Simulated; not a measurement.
# Honeycomb SiC monolayer in a perpendicular field, part 2 of 2

Wanted: the out-of-plane response of the honeycomb SiC monolayer. A positive field points along +c.

Plane-wave DFT, PBE-D3(BJ), built-in PAW (set soft_1); PAW set soft_1.

So far. Step 2 (Relaxing the slab): The lattice constant a goes from 3.100 to 3.091 Å.

## Step 3: Single point, field 0

A sawtooth potential applies the field, turning back in the middle of the vacuum. With the dipole correction the typed value is the field outside the slab. The induced dipole is small, so the SCF threshold is tight.

The cell differs from the one that the last finished run ended in (c 31.000 → 18.000 Å).

input.yaml

```yaml
crystal:
  lattice:
    - [3.0912423738, 0.0, 0.0]
    - [-1.5456211869, 2.677094425, 0.0]
    - [0.0, 0.0, 18.0]
  atoms:
    - { symbol: C, position: [0.6666666667, 0.3333333333, 0.5] }
    - { symbol: Si, position: [0.3333333333, 0.6666666667, 0.5] }
kpoints:
  mp_grid: { grid: [18, 18, 1] }
  band_path:
    path: [[0, 0, 0], [0.5, 0, 0], [0.33333333, 0.33333333, 0], [0, 0, 0]]
    npoints: 16
hamiltonian:
  xc: pbe
  dispersion: d3bj
  pseudopotentials: { kind: paw, paw: { folder: soft_1 } }
scf:
  occupations: { method: fermi_dirac, width: 0.02585 }
  convergence: { dr2_threshold: 1.0e-10 }
efield:
  axis: 3
  dipole_correction: true
  ramp_position: 0.97
  ramp_width: 0.06
  amplitude: 0
output:
  dos: { projected: true, e_range: [-6, 5] }
  write_potential: true
  write_density: true
  volumetric_format: npy
  elf: true
```

The run is started by

```
dft run input.yaml --threads 2 --pin off --max-ram 3072MiB --backend cpu --events-out ev --progress --plain --runs-dir out
```

Numbers of over 12 decimals in the logs are rounded to 6 here.

Output:

```text
[...]
Crystal: 2 atoms, lattice volume = 148.960 Å³
Basis set: ecut = 420 eV, 2893 PW (Γ)
Bands: 8, of which v1, the nominal top of the filled ones, is band 4 counted from 1 (3 counted from 0)
Symmetry: 6 space group operations
k-points: 37 of 324 (time reversal used)
[...]
SCF iter   1: F=—  HF=-889.211050 eV  |F-HF|=—  |Δ(HF+E_count)|=         —  Δρ=6.54e-2  dr2=9.23e0  ethr=3.10e-3  p=0.000 e·Å  D=2.93e-16 V/Å  ΔV_dip=-0.00 eV  dr2_dipole=2.42e-9  V_vac-E_F(+/−)=7.21/7.21 eV  ⟨swp⟩=8.7  Hψ=3321  notcnv=0
efield: sawtooth ramp at fractional position 0.9700 (set: `efield.ramp_position`, or a place that a band, a saddle search or an elastic batch's reference lends), width 0.0600; the density the first Hamiltonian is built on has a dipole p = 0.000 e·Å; the dipole correction subtracts the counter field D = 2.93e-16 V/Å, which shifts the + side's vacuum level by -0.00 eV against the − side's; the planar-averaged density in the ramp window peaks in size at 3.8e-8 e/Å³
[...]
SCF iter   2: F=—  HF=-886.766071 eV  |F-HF|=—  |Δ(HF+E_count)|=    2.44e0  Δρ=3.12e-2  dr2=1.27e0  ethr=3.10e-3  p=0.000 e·Å  D=3.84e-5 V/Å  ΔV_dip=-0.00 eV  dr2_dipole=9.49e-9  V_vac-E_F(+/−)=3.59/3.59 eV  ⟨swp⟩=4.2  Hψ=1271  notcnv=0
[...]
SCF iter  10: F=-886.401130 eV  HF=-886.401130 eV  |F-HF|=6.82e-13  |Δ(HF+E_count)|=  8.82e-11  Δρ=6.57e-8  dr2=5.46e-12  ethr=1.25e-12  p=-0.000 e·Å  D=-2.62e-7 V/Å  ΔV_dip=0.00 eV  dr2_dipole=3.04e-13  V_vac-E_F(+/−)=3.76/3.76 eV  ⟨swp⟩=4.2  Hψ=1402  notcnv=0
SCF 1 converged in 10 iterations: F = -886.401130 eV  dr2 = 5.46e-12
[...]
NSCF: frozen V_eff on 49 k-points
efield: sawtooth ramp at fractional position 0.9700 (kept from the solve that this one continues, or follows in the run), width 0.0600; the density the first Hamiltonian is built on has a dipole p = -0.000 e·Å; the dipole correction subtracts the counter field D = -2.62e-7 V/Å, which shifts the + side's vacuum level by +0.00 eV against the − side's; the planar-averaged density in the ramp window peaks in size at 1.7e-7 e/Å³
[...]
SCF converged after 10 iterations
Free energy (F): -886.401130 eV
[...]
Internal energy: -886.401130 eV  (E = F + TS)
E sigma→0 (E₀):  -886.401130 eV
Fermi energy:    -1.735490 eV
Dipole field:    D = 0.000001 V/Å  (p = 0.000000 e·Å, saw-weighted, corrected)
Work function:   Φ+ = 3.7627 eV   Φ− = 3.7627 eV
Levels:          The Fermi level and band energies are counted from a zero that moves with the ramp; work functions are not
[...]
--- Band table (eV; the first three rows and the last of 37) ---
[...]
```

Run time: 5.2 s. Hardware: 2 threads of Arm Neoverse V1, shared host; peak memory 0.4 GiB; 10 s of CPU time.

This step gave:

```yaml
dipole_along_the_normal: 4.91e-7 e·Å
gap_along_the_path: 2.555 eV
smallest_direct_gap_along_the_path: 2.574 eV
ionisation_energy_upper_face: 5.027 eV
electron_affinity_upper_face: 2.473 eV
gap_the_smaller_of_path_and_mesh: 2.555 eV
```

Running mean over a fixed 2.7 Å (it still follows the layers) of the planar mean; the ramp of the sawtooth is left out. The electron's electrostatic potential energy less the Fermi level by z:

```tsv
z (Å)	electron's electrostatic potential energy less the Fermi level (eV)
2.88	3.76
3.31	3.76
3.74	3.76
4.18	3.76
4.61	3.76
5.04	3.76
5.47	3.75
5.90	3.71
6.19	3.64
6.62	3.34
7.06	2.26
7.49	-0.473
7.92	-3.78
8.35	-5.95
8.78	-6.60
9.22	-6.60
9.65	-5.95
10.08	-3.78
10.51	-0.473
10.94	2.26
11.38	3.34
11.81	3.64
12.10	3.71
12.53	3.75
12.96	3.76
13.39	3.76
13.82	3.76
14.26	3.76
14.69	3.76
15.12	3.76
```

The density of states has structure finer than the step of the table below, so its rows give means over 0.2 eV, whole bins alone (the curve runs from -6 to 3.29 eV). Peaks (eV: height): -4.65: 1.78, -4.13: 2.21, -3.57: 1.69, -1.97: 1.43, 1.39: 3.54, 2.96: 1.97.

Density of states against energy, zero at the Fermi level of the run, which the smearing sets inside the gap; means over each step:

```tsv
energy (eV)	density of states (states/eV a cell)
-5.8	0.546
-5.6	0.565
-5.4	0.582
-5.2	0.618
-5.0	0.905
-4.8	1.28
-4.6	1.07
-4.4	0.943
-4.2	2.07
-4.0	1.48
-3.8	0.854
-3.6	1.30
-3.4	1.14
-3.2	1.05
-3.0	1.02
-2.8	1.01
-2.6	0.764
-2.4	0.631
-2.2	0.741
-2.0	1.04
-1.8	0.681
-1.6	0.523
-1.4	0.386
-1.2	0.0172
-1.0	0
-0.8	0
-0.6	0
-0.4	0
-0.2	0
0.0	0
0.2	0
0.4	0
0.6	0
0.8	0
1.0	0
1.2	0.00815
1.4	1.71
1.6	0.940
1.8	0.740
2.0	0.837
2.2	0.793
2.4	0.805
2.6	0.972
2.8	1.54
3.0	1.76
```

The projected DOS per atom has structure finer than the step of the table below, so its rows give means over 0.25 eV, whole bins alone (the curve runs from -5.96 to 3.22 eV). Peaks (eV: height): -4.700: 0.830, -4.160: 1.05, -3.530: 0.739, -2.000: 0.652, 1.420: 0.964, 2.950: 0.649.

Layers: SiC from below. The projected DOS per atom by energy from the Fermi level; means over each step:

```tsv
energy from the Fermi level (eV)	projected DOS per atom (states/eV)
-5.75	0.273
-5.50	0.284
-5.25	0.303
-5.00	0.449
-4.75	0.660
-4.50	0.416
-4.25	0.878
-4.00	0.742
-3.75	0.456
-3.50	0.635
-3.25	0.528
-3.00	0.501
-2.75	0.481
-2.50	0.320
-2.25	0.350
-2.00	0.496
-1.75	0.319
-1.50	0.218
-1.25	0.0580
-1.00	0
-0.75	0
-0.50	0
-0.25	0
0.00	0
0.25	0
0.50	0
0.75	0
1.00	0
1.25	0.189
1.50	0.621
1.75	0.338
2.00	0.306
2.25	0.273
2.50	0.286
2.75	0.496
3.00	0.596
```

The electronic bands at the labelled points (eV, zero at the Fermi level of the run, which the smearing sets inside the gap):

```tsv
point	band 2	band 3	band 4	band 5	band 6	band 7	band 8
Γ	-5.04	-2.59	-2.59	1.81	3.47	3.79	4.77
halfway	-5.77	-3.99	-3.46	2.89	4.19	4.43	5.23
M	-9.16	-4.12	-1.96	1.29	2.61	6.76	7.87
halfway	-8.89	-5.54	-1.69	1.38	4.36	6.92	7.01
K	-8.53	-6.93	-1.26	1.31	5.66	5.99	7.57
halfway	-6.12	-4.31	-3.65	3.50	3.98	5.22	5.52
Γ	-5.04	-2.59	-2.59	1.81	3.47	3.79	4.77
```

The electronic bands as a text plot (rows in eV, shown from -9.2 to 4.8 only):

```
    4.5 |+     +++++++             ++           +++   ++++++    +
    3.9 |++++++++   +             +                +++   ++++++++
    3.3 |+++         +          ++               ++++++      ++++
    2.7 |       ++++++++++++++++                +      +++
    2.2 |  +++++         +                     +          +++++
    1.6 |++               +++++++++++++++++++++                ++
    1.0 |
    0.4 |
   -0.2 |
   -0.7 |
   -1.3 |                            ********
   -1.9 |                   *********        ***
   -2.5 |****            ***                    *            ****
   -3.1 |  ********   ***                        ***     ******
   -3.6 |    **    *****                            ***** ***
   -4.2 |      *****    ********                    ******
   -4.8 |********               **                 *   ** *******
   -5.4 |        **               **            ***   *
   -6.0 |          *                *          *    **
   -6.5 |           *                ***    ***    *
   -7.1 |            *                  ****     **
   -7.7 |             ***                      **
   -8.3 |                *             ********
   -8.9 |                 *************
         Γ                   M           K                      Γ
```

ELF in the ca plane at fractional y = 0.333, with atoms of C within 0.2 Å of it. It is the smooth field of the valence electrons, not physical close to the nuclei.

Ten even steps from '0' (0.00) to '9' (0.84), each cell a mean:
```
00000000000000000147999985210000000000000000
00000000000000001257975886410000000000000000
00000000000000001357830686420000000000000000
00000000000000000257976886310000000000000000
00000000000000000136999985200000000000000000
00000000000000000024677753100000000000000000
00000000000000000013443432000000000000000000
00000000000000000024788763100000000000000000
```
Columns run along c (18.0 Å), rows up along a (3.1 Å). Atoms in or near the plane, at fractional coordinates: C at (0.50, 0.67).

Valence density in the ca plane at fractional y = 0.333, with atoms of C within 0.2 Å of it. It is the smooth field of the valence electrons, not physical close to the nuclei.

Ten steps, logarithmic in the rise over the least value, from '0' (0.0 e/Å³) to '9' (1.7 e/Å³), each cell a mean:
```
00000000000000000124688753100000000000000000
00000000000000000135799864200000000000000000
00000000000000000135899964200000000000000000
00000000000000000135799864200000000000000000
00000000000000000124688753100000000000000000
00000000000000000124567653100000000000000000
00000000000000000123566543100000000000000000
00000000000000000124577653100000000000000000
```
Columns run along c (18.0 Å), rows up along a (3.1 Å). Atoms in or near the plane, at fractional coordinates: C at (0.50, 0.67).

Electrostatic potential energy in the ca plane at fractional y = 0.333, with atoms of C within 0.2 Å of it. With pseudopotentials it is smooth inside the atoms' cores, unlike the true potential.

Values in eV, 5 rows by 16 columns, each cell a mean:
```
  2   2   2   2   2   2   2  -5  -8   2   2   2   2   2   2   2
  2   2   2   2   2   2   2  -9 -12   2   2   2   2   2   2   2
  2   2   2   2   2   2   2  -6  -8   2   2   2   2   2   2   2
  2   2   2   2   2   2   1  -5  -8   1   2   2   2   2   2   2
  2   2   2   2   2   2   1  -5  -7   1   2   2   2   2   2   2
```
Columns run along c (18.0 Å; values clipped at the 3rd and 97th percentile), rows up along a (3.1 Å). Atoms in or near the plane, at fractional coordinates: C at (0.50, 0.67).

The gap is 2.55 eV, with the valence edge 5.03 eV and the conduction edge 2.47 eV under the upper vacuum level.

## Step 4: Atoms held, field 0.1 V/Å

Edit input.yaml of step 3 so:

```diff
@@ -23,7 +23,6 @@
   dipole_correction: true
-  ramp_position: 0.97
-  ramp_width: 0.06
-  amplitude: 0
+  ramp_position: 0.9339
+  ramp_width: 0.1322
+  amplitude: 0.1
 output:
-  dos: { projected: true, e_range: [-6, 5] }
   write_potential: true
@@ -31,2 +30 @@
   volumetric_format: npy
-  elf: true
```

Output:

```text
[...]
Crystal: 2 atoms, lattice volume = 148.960 Å³
Basis set: ecut = 420 eV, 2893 PW (Γ)
Bands: 8, of which v1, the nominal top of the filled ones, is band 4 counted from 1 (3 counted from 0)
Symmetry: 6 space group operations
k-points: 37 of 324 (time reversal used)
[...]
SCF converged after 10 iterations
Free energy (F): -886.401756 eV
[...]
Internal energy: -886.401756 eV  (E = F + TS)
E sigma→0 (E₀):  -886.401756 eV
Fermi energy:    -1.736024 eV
Dipole field:    D = 0.015217 V/Å  (p = 0.012527 e·Å, saw-weighted, corrected)
Work function:   not extracted (applied field tilts the vacuum); planar V_es + V_field profile in the machine report
[...]
--- Band table (eV; the first three rows and the last of 37) ---
[...]
```

Elapsed: 5.6 s, on 2 threads; peak memory 0.37 GiB; 11 s of CPU time.

The dipole is 0.0125 e·Å, and the gap 2.554 eV.

## Step 5: Atoms held, field -0.1 V/Å

Edit input.yaml of step 4 so:

```diff
@@ -25,3 +25,3 @@
   ramp_width: 0.1322
-  amplitude: 0.1
+  amplitude: -0.1
 output:
```

Output:

```text
[...]
Crystal: 2 atoms, lattice volume = 148.960 Å³
Basis set: ecut = 420 eV, 2893 PW (Γ)
Bands: 8, of which v1, the nominal top of the filled ones, is band 4 counted from 1 (3 counted from 0)
Symmetry: 6 space group operations
k-points: 37 of 324 (time reversal used)
[...]
Free energy (F): -886.401756 eV
[...]
Internal energy: -886.401756 eV  (E = F + TS)
E sigma→0 (E₀):  -886.401756 eV
Fermi energy:    -1.736024 eV
Dipole field:    D = -0.015218 V/Å  (p = -0.012528 e·Å, saw-weighted, corrected)
Work function:   not extracted (applied field tilts the vacuum); planar V_es + V_field profile in the machine report
[...]
--- Band table (eV; the first three rows and the last of 37) ---
[...]
[key lines of the parts left out:]
SCF converged after 10 iterations
```

It took 5.5 s on 2 threads; peak memory 0.37 GiB; 11 s of CPU time.

The dipole is -0.0125 e·Å, and the gap 2.554 eV.

## Step 6: Response, atoms held

This step: plane-wave DFT, PBE-D3(BJ), built-in PAW (set soft_1); response to a field along the normal, atoms held; PAW set soft_1.

The dipoles give the slope, and the difference of two potentials shows where the field is screened.

Numbers from this step:

```
equivalent conductor thickness p/(ε₀AE) : 2.739 Å
distance between the outer atoms        : 0 Å
```

Table of dipole of the cell by applied field:

```tsv
applied field (V/Å)	dipole of the cell (e·Å)
-0.1000	-0.0125
0.0000	4.9e-7
0.1000	0.0125
```

Local field over the applied field, running mean. From the potentials at -0.1 and 0.1 V/Å; running mean over 2.5 Å. Table of local field over applied field by z:

z (Å), local field over applied field and a bar from the least value:
```
     4.03      1.000 ##############################
     4.32      0.999 ##############################
     4.75      0.997 ##############################
     5.04      0.994 ##############################
     5.47      0.984 #############################
     5.76      0.971 #############################
     6.05      0.947 ############################
     6.48      0.881 ##########################
     6.77      0.808 #######################
     7.06      0.714 ####################
     7.49      0.555 ##############
     7.78      0.453 ##########
     8.21      0.307 #####
     8.50      0.221 ##
     8.78      0.166 
     9.22      0.166 
     9.50      0.221 ##
     9.79      0.307 #####
    10.22      0.453 ##########
    10.51      0.554 ##############
    10.94      0.714 ####################
    11.23      0.808 #######################
    11.52      0.881 ##########################
    11.95      0.947 ############################
    12.24      0.971 #############################
    12.53      0.984 #############################
    12.96      0.994 ##############################
    13.25      0.997 ##############################
    13.68      0.999 ##############################
    13.97      1.000 ##############################
```

Electrons, planar mean, per unit field. Induced electron density against z:

```tsv
z (Å)	induced electron density (e/Å³ per V/Å)
4.5	6.2e-6
5.0	2.2e-5
5.5	7.3e-5
6.0	2.3e-4
6.5	6.4e-4
7.0	0.00163
7.5	0.00332
8.0	0.00395
8.5	5.5e-4
9.0	0
9.5	-5.5e-4
10.0	-0.00395
10.5	-0.00332
11.0	-0.00163
11.5	-6.4e-4
12.0	-2.3e-4
12.5	-7.3e-5
13.0	-2.2e-5
13.5	-6.2e-6
```

The smaller of the gaps on the path and on the k-mesh, counted as 0 under 0.03 eV. The gap stays at 2.55 eV for applied field from -0.1 to 0.1 V/Å.

By hand: between -0.1 and 0.1 V/Å the dipole changes by 0.02505 e·Å, a slope of 0.1253 e·Å²/V. A perfect conductor of thickness t has p = ε₀AEt, so t = 180.95 × 0.1253 / 8.276 = 2.74 Å (e/ε₀ = 180.95 V·Å, A in Å²).

The induced dipole is that of a conductor 2.74 Å thick.

## Step 7: Outcome

| Property | Result |
| --- | --- |
| gap without field | 2.55 eV |
| ionisation energy, upper face | 5.03 eV |
| electron affinity, upper face | 2.47 eV |
| equivalent conductor thickness, atoms held | 2.74 Å |

**Reading.** The induced dipole equals that of a perfect conductor 2.74 Å thick, for a flat layer of atoms; an out-of-plane ε follows only once a thickness t is chosen, by 1 − 1/ε = 2.74 Å / t. The gap stays within 0.01 eV of 2.55 eV over the fields run, up to 0.1 V/Å in size. Semilocal functionals give gaps that are too small, and excitons are not included.

[Logs are printed without paths, hosts, clocks, repeated set-up lines and the standing remarks that a program may print on its own settings, such as how far it seeks lower states.]

[Hosts, paths, dates, database ids (printed as entryN), source tags and the programs' standing remarks are cut or masked in the printed files.]

[Maps of the electrostatic potential energy from the program leave out the sawtooth potential of an applied field or a dipole correction, so their vacuum need not be flat; planar profiles and work functions include it.]

[The density of states shown here was stored with 400 of the rows of the run's finer table, so its peaks can read low, often by over a quarter, or be missed, and its means over a window can be off by a tenth or more.]
